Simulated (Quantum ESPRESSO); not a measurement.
# GaFe3: the choice of smearing

How much do the magnetic results of GaFe3 hang on the smearing?

Main program and level: Quantum ESPRESSO 7.5; BLYP; plane waves with GBRV 1.5 PBE potentials, no spin-orbit coupling (settings of the first rung).

## (1) The structure

The structure is cubic, space group Pm-3m (No. 221). The conventional cell has a = 3.701 Å, b = 3.701 Å, c = 3.701 Å, α = 90.00°, β = 90.00°, γ = 90.00°. Ga has 12 Fe at 2.62 Å nearest. Nearest to Fe lie 4 Ga at 2.62 Å and 8 Fe at 2.62 Å. Farther neighbours are not listed.

Structure file:

```cif
data_structure
_symmetry_space_group_name_H-M 'P 1'
_symmetry_Int_Tables_number 1
_cell_length_a 3.7010
_cell_length_b 3.7010
_cell_length_c 3.7010
_cell_angle_alpha 90.000
_cell_angle_beta 90.000
_cell_angle_gamma 90.000
_cell_volume 50.69
loop_
_atom_site_label
_atom_site_type_symbol
_atom_site_fract_x
_atom_site_fract_y
_atom_site_fract_z
_atom_site_occupancy
Ga1 Ga 0.00000 0.00000 0.00000 1
Fe2 Fe 0.00000 0.50000 0.50000 1
Fe3 Fe 0.50000 0.00000 0.50000 1
Fe4 Fe 0.50000 0.50000 0.00000 1
```

The cell comes from the Crystallography Open Database.

## (2) Rung 1, start ferro +++

ASE passes magmoms on as starting_magnetization. pw.x reads values of 1 or more as Bohr magnetons; where all are smaller, it reads them as fractions of the valence charge.

pw.py reads:

```python
from ase import Atoms
from ase.calculators.espresso import Espresso, EspressoProfile

atoms = Atoms(['Ga', 'Fe', 'Fe', 'Fe'],
    cell=[[3.701, 0.0, 0.0],
         [0.0, 3.701, 0.0],
         [0.0, 0.0, 3.701]],
    scaled_positions=[[0.0, 0.0, 0.0],
         [0.0, 0.5, 0.5],
         [0.5, 0.0, 0.5],
         [0.5, 0.5, 0.0]],
    pbc=True,
    magmoms=[0.0, 2.8, 2.8, 2.8])
input_data = {
    'control': {'calculation': 'scf', 'prefix': 'pwscf', 'outdir': './tmp', 'disk_io': 'nowf'},
    'system': {'ecutwfc': 40.0, 'ecutrho': 280.0, 'nbnd': 48, 'input_dft': 'blyp', 'occupations': 'smearing', 'smearing': 'fd', 'degauss': 0.02204959, 'nspin': 2},
    'electrons': {'conv_thr': 8e-09, 'electron_maxstep': 150, 'mixing_beta': 0.3},
}
atoms.calc = Espresso(
    profile=EspressoProfile(command='mpirun -n 2 pw.x -nk 2', pseudo_dir='pseudo'),
    pseudopotentials={'Fe': 'fe_pbe_v1.5.uspp.F.UPF', 'Ga': 'ga_pbe_v1.4.uspp.F.UPF'},
    input_data=input_data,
    kpts=(8, 8, 8),
    koffset=(0, 0, 0))
atoms.get_potential_energy()
energy = atoms.calc.results['free_energy']
print(f'free energy: {energy:.6f} eV')
print('site moments (muB):', atoms.get_magnetic_moments().round(3))
```

espresso.pwi reads:

```
&CONTROL
   calculation      = 'scf'
   outdir           = './tmp'
   prefix           = 'pwscf'
   disk_io          = 'nowf'
   pseudo_dir       = 'pseudo'
/
&SYSTEM
   nbnd             = 48
   ecutwfc          = 40.0
   ecutrho          = 280.0
   occupations      = 'smearing'
   degauss          = 0.02204959
   smearing         = 'fd'
   nspin            = 2
   input_dft        = 'blyp'
   starting_magnetization(1) = 0.0
   starting_magnetization(2) = 2.8
   ntyp             = 2
   nat              = 4
   ibrav            = 0
/
&ELECTRONS
   electron_maxstep = 150
   conv_thr         = 8e-09
   mixing_beta      = 0.3
/
&IONS
/
&CELL
/
&FCP
/
&RISM
/
ATOMIC_SPECIES
Ga  69.723 ga_pbe_v1.4.uspp.F.UPF
Fe  55.845 fe_pbe_v1.5.uspp.F.UPF

K_POINTS automatic
8 8 8  0 0 0

CELL_PARAMETERS angstrom
3.70100000000000 0.00000000000000 0.00000000000000
0.00000000000000 3.70100000000000 0.00000000000000
0.00000000000000 0.00000000000000 3.70100000000000

ATOMIC_POSITIONS angstrom
Ga  0.0000000000 0.0000000000 0.0000000000  
Fe  0.0000000000 1.8505000000 1.8505000000  
Fe  1.8505000000 0.0000000000 1.8505000000  
Fe  1.8505000000 1.8505000000 0.0000000000
```

The run is started by

```sh
$ OMP_NUM_THREADS=1 python3 pw.py > pw.log
```

The program printed:

```text
free energy: -15860.487474 eV
site moments (muB): [-0.102  2.306  2.306  2.306]

--- espresso.pwo ---
Program PWSCF v.7.5 starts

Warning: card &CELL ignored
Warning: card &FCP ignored
Warning: card &RISM ignored

     IMPORTANT: XC functional enforced from input :
     Exchange-correlation= BLYP
                           (   1   3   1   3   0   0   0)
     Any further DFT definition will be discarded
     Please, verify this is what you really want

     Message from routine setup:
     using ibrav=0 with symmetry is DISCOURAGED, use correct ibrav instead

     K-points division:     npool     =       2
     Subspace diagonalization in iterative solution of the eigenvalue problem:

     bravais-lattice index     =            0
     lattice parameter (alat)  =       6.9939  a.u.
     unit-cell volume          =     342.1006 (a.u.)^3
     number of atoms/cell      =            4
     number of atomic types    =            2
     number of electrons       =        67.00
     number of Kohn-Sham states=           48
     kinetic-energy cutoff     =      40.0000  Ry
     charge density cutoff     =     280.0000  Ry
     scf convergence threshold =      8.0E-09
     mixing beta               =       0.3000
     number of iterations used =            8  plain     mixing
     Exchange-correlation= BLYP
                           (   1   3   1   3   0   0   0)

     celldm(1)=   6.993876  celldm(2)=   0.000000  celldm(3)=   0.000000
     celldm(4)=   0.000000  celldm(5)=   0.000000  celldm(6)=   0.000000

     crystal axes: (cart. coord. in units of alat)
               a(1) = (   1.000000   0.000000   0.000000 )
               a(2) = (   0.000000   1.000000   0.000000 )
               a(3) = (   0.000000   0.000000   1.000000 )

     reciprocal axes: (cart. coord. in units 2 pi/alat)
               b(1) = (  1.000000  0.000000  0.000000 )
               b(2) = (  0.000000  1.000000  0.000000 )
               b(3) = (  0.000000  0.000000  1.000000 )

     PseudoPot. # 1 for Ga read from file:
     ga_pbe_v1.4.uspp.F.UPF
     Pseudo is Ultrasoft + core correction, Zval = 19.0

     PseudoPot. # 2 for Fe read from file:
     fe_pbe_v1.5.uspp.F.UPF
     Pseudo is Ultrasoft + core correction, Zval = 16.0

     atomic species   valence    mass     pseudopotential
     Ga               19.00    69.72300     Ga( 1.00)
     Fe               16.00    55.84500     Fe( 1.00)

     Starting magnetic structure
     atomic species   magnetization
     Ga              0.000
     Fe              0.175

     48 Sym. Ops., with inversion, found

   Cartesian axes

     site n.     atom                  positions (alat units)
         1        Ga     tau(   1) = (   0.0000000   0.0000000   0.0000000  )
         2        Fe     tau(   2) = (   0.0000000   0.5000000   0.5000000  )
         3        Fe     tau(   3) = (   0.5000000   0.0000000   0.5000000  )
         4        Fe     tau(   4) = (   0.5000000   0.5000000   0.0000000  )

     number of k points=    35  Fermi-Dirac smearing, width (Ry)=  0.0220
                       cart. coord. in units 2pi/alat
        k(    1) = (   0.0000000   0.0000000   0.0000000), wk =   0.0019531
        k(    2) = (   0.0000000   0.0000000   0.1250000), wk =   0.0117188
        k(    3) = (   0.0000000   0.0000000   0.2500000), wk =   0.0117188
        k(    4) = (   0.0000000   0.0000000   0.3750000), wk =   0.0117188
        k(    5) = (   0.0000000   0.0000000  -0.5000000), wk =   0.0058594
        [... 30 further k-points ...]

     Dense  grid:    27081 G-vectors     FFT dimensions: (  40,  40,  40)

     Smooth grid:    11753 G-vectors     FFT dimensions: (  30,  30,  30)

     Check: negative core charge=   -0.000049
     Generating pointlists ...
     new r_m :   0.2917 (alat units)  2.0400 (a.u.) for type    1
     new r_m :   0.2917 (alat units)  2.0400 (a.u.) for type    2

     Initial potential from superposition of free atoms

     starting charge      63.0000, renormalised to      67.0000
     Starting wfcs are   51 randomized atomic wfcs

     Self-consistent Calculation

     iteration #  1     ecut=    40.00 Ry     beta= 0.30
     Davidson diagonalization with overlap
     ethr =  1.00E-02,  avg # of iterations =  3.3

     total energy              =   -1137.15393467 Ry
     estimated scf accuracy    <      69.33852158 Ry

     total magnetization       =     3.74 Bohr mag/cell
     absolute magnetization    =     4.07 Bohr mag/cell

     iteration #  2     ecut=    40.00 Ry     beta= 0.30
     Davidson diagonalization with overlap
     ethr =  1.00E-02,  avg # of iterations =  2.2

     total energy              =   -1163.14332364 Ry
     estimated scf accuracy    <      35.12547133 Ry

     total magnetization       =     4.50 Bohr mag/cell
     absolute magnetization    =     4.55 Bohr mag/cell

     [... further iterations left out ...]

     iteration # 14     ecut=    40.00 Ry     beta= 0.30
     Davidson diagonalization with overlap
     ethr =  7.98E-10,  avg # of iterations =  2.0

     total energy              =   -1165.72443002 Ry
     estimated scf accuracy    <       0.00000001 Ry

     total magnetization       =     6.72 Bohr mag/cell
     absolute magnetization    =     7.22 Bohr mag/cell

     iteration # 15     ecut=    40.00 Ry     beta= 0.30
     Davidson diagonalization with overlap
     ethr =  1.80E-11,  avg # of iterations =  2.4

     Magnetic moment per site  (integrated on atomic sphere of radius R)
     atom   1 (R=0.292)  charge= 17.5255  magn= -0.1021
     atom   2 (R=0.292)  charge= 14.7135  magn=  2.3057
     atom   3 (R=0.292)  charge= 14.7135  magn=  2.3057
     atom   4 (R=0.292)  charge= 14.7135  magn=  2.3057

     End of self-consistent calculation

     [... lines left out ...]
     the Fermi energy is    17.0905 ev

!    total energy              =   -1165.72443009 Ry
     estimated scf accuracy    <          4.6E-09 Ry
     smearing contrib. (-TS)   =      -0.08493254 Ry
     internal energy E=F+TS    =   -1165.63949755 Ry

     The total energy is F=E-TS. E is the sum of the following terms:
     one-electron contribution =    -660.55897679 Ry
     hartree contribution      =     368.39490596 Ry
     xc contribution           =    -135.60404973 Ry
     ewald contribution        =    -737.87137699 Ry

     total magnetization       =     6.72 Bohr mag/cell
     absolute magnetization    =     7.22 Bohr mag/cell

     convergence has been achieved in  15 iterations

=------------------------------------------------------------------------------=
   JOB DONE.
=------------------------------------------------------------------------------=
```

Elapsed: 55 s, on 2 MPI ranks of Arm Neoverse V2, shared host; peak memory 0.3 GiB.

Spin moment in the atom's sphere by atom:

```
atom  spin moment in the atom's sphere (μB)
 Ga1                                  -0.10
 Fe2                                   2.31
 Fe3                                   2.31
 Fe4                                   2.31
```

This step gave:

| Item | Value |
| --- | --- |
| magnetization | 6.721 μB |
| final state | ferromagnetic |

## (3) Rung 1, start ferri ++-

Changes to pw.py since step 2:

```diff
@@ -12,6 +12,6 @@
     pbc=True,
-    magmoms=[0.0, 2.8, 2.8, 2.8])
+    magmoms=[0.0, 2.8, 2.8, -2.8])
 input_data = {
     'control': {'calculation': 'scf', 'prefix': 'pwscf', 'outdir': './tmp', 'disk_io': 'nowf'},
-    'system': {'ecutwfc': 40.0, 'ecutrho': 280.0, 'nbnd': 48, 'input_dft': 'blyp', 'occupations': 'smearing', 'smearing': 'fd', 'degauss': 0.02204959, 'nspin': 2},
+    'system': {'ecutwfc': 40.0, 'ecutrho': 280.0, 'nbnd': 45, 'input_dft': 'blyp', 'occupations': 'smearing', 'smearing': 'fd', 'degauss': 0.02204959, 'nspin': 2},
     'electrons': {'conv_thr': 8e-09, 'electron_maxstep': 150, 'mixing_beta': 0.3},
```

The run is started by

```sh
$ OMP_NUM_THREADS=1 python3 pw.py > pw.log
```

The program printed:

```text
     [... lines left out ...]
free energy: -15860.048885 eV
site moments (muB): [-0.031  2.085  2.085 -1.711]
--- espresso.pwo ---
Program PWSCF v.7.5 starts
     [... lines left out ...]
     number of atoms/cell      =            4
     [... lines left out ...]
     number of electrons       =        67.00
     number of Kohn-Sham states=           45
     kinetic-energy cutoff     =      40.0000  Ry
     charge density cutoff     =     280.0000  Ry
     scf convergence threshold =      8.0E-09
     [... lines left out ...]
     16 Sym. Ops., with inversion, found
     [... lines left out ...]
     number of k points=    75  Fermi-Dirac smearing, width (Ry)=  0.0220
     [... lines left out ...]
     iteration # 23     ecut=    40.00 Ry     beta= 0.30
     [... lines left out ...]
     Magnetic moment per site  (integrated on atomic sphere of radius R)
     atom   1 (R=0.292)  charge= 17.5219  magn= -0.0314
     atom   2 (R=0.292)  charge= 14.7099  magn=  2.0846
     atom   3 (R=0.292)  charge= 14.7099  magn=  2.0846
     atom   4 (R=0.292)  charge= 14.7254  magn= -1.7107
     [... lines left out ...]
     the Fermi energy is    17.0594 ev
!    total energy              =   -1165.69219439 Ry
     estimated scf accuracy    <          3.0E-09 Ry
     smearing contrib. (-TS)   =      -0.12725172 Ry
     [... lines left out ...]
     total magnetization       =     2.40 Bohr mag/cell
     absolute magnetization    =     6.12 Bohr mag/cell
     convergence has been achieved in  23 iterations
```

It took 2.6 min on 2 MPI ranks; peak memory 0.44 GiB; 5.3 min of CPU time.

Spin moment in the atom's sphere by atom:

```
atom  spin moment in the atom's sphere (μB)
 Ga1                                  -0.03
 Fe2                                   2.08
 Fe3                                   2.08
 Fe4                                  -1.71
```

This step gave:

- magnetization: 2.396 μB
- final state: ferrimagnetic

## (4) Rung 2, start ferro +++

Changes to pw.py since step 3:

```diff
@@ -12,6 +12,6 @@
     pbc=True,
-    magmoms=[0.0, 2.8, 2.8, -2.8])
+    magmoms=[0.0, 2.8, 2.8, 2.8])
 input_data = {
     'control': {'calculation': 'scf', 'prefix': 'pwscf', 'outdir': './tmp', 'disk_io': 'nowf'},
-    'system': {'ecutwfc': 40.0, 'ecutrho': 280.0, 'nbnd': 45, 'input_dft': 'blyp', 'occupations': 'smearing', 'smearing': 'fd', 'degauss': 0.02204959, 'nspin': 2},
+    'system': {'ecutwfc': 40.0, 'ecutrho': 280.0, 'nbnd': 48, 'input_dft': 'blyp', 'occupations': 'smearing', 'smearing': 'fd', 'degauss': 0.00734986, 'nspin': 2},
     'electrons': {'conv_thr': 8e-09, 'electron_maxstep': 150, 'mixing_beta': 0.3},
```

The run is started by

```sh
$ OMP_NUM_THREADS=1 python3 pw.py > pw.log
```

The program printed:

```text
     [... lines left out ...]
free energy: -15860.070284 eV
site moments (muB): [-0.116  2.43   2.43   2.43 ]
--- espresso.pwo ---
Program PWSCF v.7.5 starts
     [... lines left out ...]
     number of atoms/cell      =            4
     [... lines left out ...]
     number of electrons       =        67.00
     number of Kohn-Sham states=           48
     kinetic-energy cutoff     =      40.0000  Ry
     charge density cutoff     =     280.0000  Ry
     scf convergence threshold =      8.0E-09
     [... lines left out ...]
     48 Sym. Ops., with inversion, found
     [... lines left out ...]
     number of k points=    35  Fermi-Dirac smearing, width (Ry)=  0.0073
     [... lines left out ...]
     iteration # 14     ecut=    40.00 Ry     beta= 0.30
     [... lines left out ...]
     Magnetic moment per site  (integrated on atomic sphere of radius R)
     atom   1 (R=0.292)  charge= 17.5273  magn= -0.1157
     atom   2 (R=0.292)  charge= 14.7101  magn=  2.4304
     atom   3 (R=0.292)  charge= 14.7101  magn=  2.4304
     atom   4 (R=0.292)  charge= 14.7101  magn=  2.4304
     [... lines left out ...]
     the Fermi energy is    17.0610 ev
!    total energy              =   -1165.69376720 Ry
     estimated scf accuracy    <          4.9E-09 Ry
     smearing contrib. (-TS)   =      -0.00495221 Ry
     [... lines left out ...]
     total magnetization       =     7.04 Bohr mag/cell
     absolute magnetization    =     7.64 Bohr mag/cell
     convergence has been achieved in  14 iterations
```

Run time: 51 s. Hardware: 2 MPI ranks; peak memory 0.3 GiB; 1.7 min of CPU time.

This step gave:

- magnetization: 7.042 μB
- final state: ferromagnetic
- largest moment: 2.430 μB

## (5) Rung 2, start ferri ++-

Changes to pw.py since step 4:

```diff
@@ -12,6 +12,6 @@
     pbc=True,
-    magmoms=[0.0, 2.8, 2.8, 2.8])
+    magmoms=[0.0, 2.8, 2.8, -2.8])
 input_data = {
     'control': {'calculation': 'scf', 'prefix': 'pwscf', 'outdir': './tmp', 'disk_io': 'nowf'},
-    'system': {'ecutwfc': 40.0, 'ecutrho': 280.0, 'nbnd': 48, 'input_dft': 'blyp', 'occupations': 'smearing', 'smearing': 'fd', 'degauss': 0.00734986, 'nspin': 2},
+    'system': {'ecutwfc': 40.0, 'ecutrho': 280.0, 'nbnd': 45, 'input_dft': 'blyp', 'occupations': 'smearing', 'smearing': 'fd', 'degauss': 0.00734986, 'nspin': 2},
     'electrons': {'conv_thr': 8e-09, 'electron_maxstep': 150, 'mixing_beta': 0.3},
```

The run is started by

```sh
$ OMP_NUM_THREADS=1 python3 pw.py > pw.log
```

The program printed:

```text
     [... lines left out ...]
free energy: -15859.289327 eV
site moments (muB): [-0.027  2.244  2.244 -2.097]
--- espresso.pwo ---
Program PWSCF v.7.5 starts
     [... lines left out ...]
     number of atoms/cell      =            4
     [... lines left out ...]
     number of electrons       =        67.00
     number of Kohn-Sham states=           45
     kinetic-energy cutoff     =      40.0000  Ry
     charge density cutoff     =     280.0000  Ry
     scf convergence threshold =      8.0E-09
     [... lines left out ...]
     16 Sym. Ops., with inversion, found
     [... lines left out ...]
     number of k points=    75  Fermi-Dirac smearing, width (Ry)=  0.0073
     [... lines left out ...]
     iteration # 21     ecut=    40.00 Ry     beta= 0.30
     [... lines left out ...]
     Magnetic moment per site  (integrated on atomic sphere of radius R)
     atom   1 (R=0.292)  charge= 17.5271  magn= -0.0269
     atom   2 (R=0.292)  charge= 14.7038  magn=  2.2439
     atom   3 (R=0.292)  charge= 14.7038  magn=  2.2439
     atom   4 (R=0.292)  charge= 14.7128  magn= -2.0974
     [... lines left out ...]
     the Fermi energy is    17.0756 ev
!    total energy              =   -1165.63636788 Ry
     estimated scf accuracy    <          6.2E-09 Ry
     smearing contrib. (-TS)   =      -0.01294297 Ry
     [... lines left out ...]
     total magnetization       =     2.33 Bohr mag/cell
     absolute magnetization    =     6.84 Bohr mag/cell
     convergence has been achieved in  21 iterations
```

Elapsed: 2.3 min, on 2 MPI ranks; peak memory 0.44 GiB; 4.7 min of CPU time.

Numbers from this step:

* magnetization: 2.326 μB
* final state: ferrimagnetic
* largest moment: 2.244 μB

## (6) Rung 3, start ferro +++

Changes to pw.py since step 5:

```diff
@@ -12,6 +12,6 @@
     pbc=True,
-    magmoms=[0.0, 2.8, 2.8, -2.8])
+    magmoms=[0.0, 2.8, 2.8, 2.8])
 input_data = {
     'control': {'calculation': 'scf', 'prefix': 'pwscf', 'outdir': './tmp', 'disk_io': 'nowf'},
-    'system': {'ecutwfc': 40.0, 'ecutrho': 280.0, 'nbnd': 45, 'input_dft': 'blyp', 'occupations': 'smearing', 'smearing': 'fd', 'degauss': 0.00734986, 'nspin': 2},
+    'system': {'ecutwfc': 40.0, 'ecutrho': 280.0, 'nbnd': 48, 'input_dft': 'blyp', 'occupations': 'smearing', 'smearing': 'fd', 'degauss': 0.00183747, 'nspin': 2},
     'electrons': {'conv_thr': 8e-09, 'electron_maxstep': 150, 'mixing_beta': 0.3},
```

The run is started by

```sh
$ OMP_NUM_THREADS=1 python3 pw.py > pw.log
```

The program printed:

```text
     [... lines left out ...]
free energy: -15860.041327 eV
site moments (muB): [-0.118  2.429  2.429  2.429]
--- espresso.pwo ---
Program PWSCF v.7.5 starts
     [... lines left out ...]
     number of atoms/cell      =            4
     [... lines left out ...]
     number of electrons       =        67.00
     number of Kohn-Sham states=           48
     kinetic-energy cutoff     =      40.0000  Ry
     charge density cutoff     =     280.0000  Ry
     scf convergence threshold =      8.0E-09
     [... lines left out ...]
     48 Sym. Ops., with inversion, found
     [... lines left out ...]
     number of k points=    35  Fermi-Dirac smearing, width (Ry)=  0.0018
     [... lines left out ...]
     iteration # 15     ecut=    40.00 Ry     beta= 0.30
     [... lines left out ...]
     Magnetic moment per site  (integrated on atomic sphere of radius R)
     atom   1 (R=0.292)  charge= 17.5274  magn= -0.1180
     atom   2 (R=0.292)  charge= 14.7098  magn=  2.4292
     atom   3 (R=0.292)  charge= 14.7098  magn=  2.4292
     atom   4 (R=0.292)  charge= 14.7098  magn=  2.4292
     [... lines left out ...]
     the Fermi energy is    17.0503 ev
!    total energy              =   -1165.69163886 Ry
     estimated scf accuracy    <          4.9E-09 Ry
     smearing contrib. (-TS)   =      -0.00027067 Ry
     [... lines left out ...]
     total magnetization       =     7.03 Bohr mag/cell
     absolute magnetization    =     7.64 Bohr mag/cell
     convergence has been achieved in  15 iterations
```

Elapsed: 54 s, on 2 MPI ranks; peak memory 0.34 GiB; 1.8 min of CPU time.

Numbers from this step:

| Item | Value |
| --- | --- |
| magnetization | 7.031 μB |
| final state | ferromagnetic |
| largest moment | 2.429 μB |

[end of part 1 of 2]

[Logs and program files are shortened in this print: banners, set-up blocks, solver, clock and traceback lines can be left out without a mark of their own.]

[Logs are printed without paths, hosts, clocks, repeated set-up lines and the standing remarks that a program may print on its own settings, such as how far it seeks lower states.]

[Hosts, paths, dates, database ids (printed as entryN), source tags and the programs' standing remarks are cut or masked in the printed files.]

[Where a cell is said to come from a database of computed structures, the database is the Materials Project.]
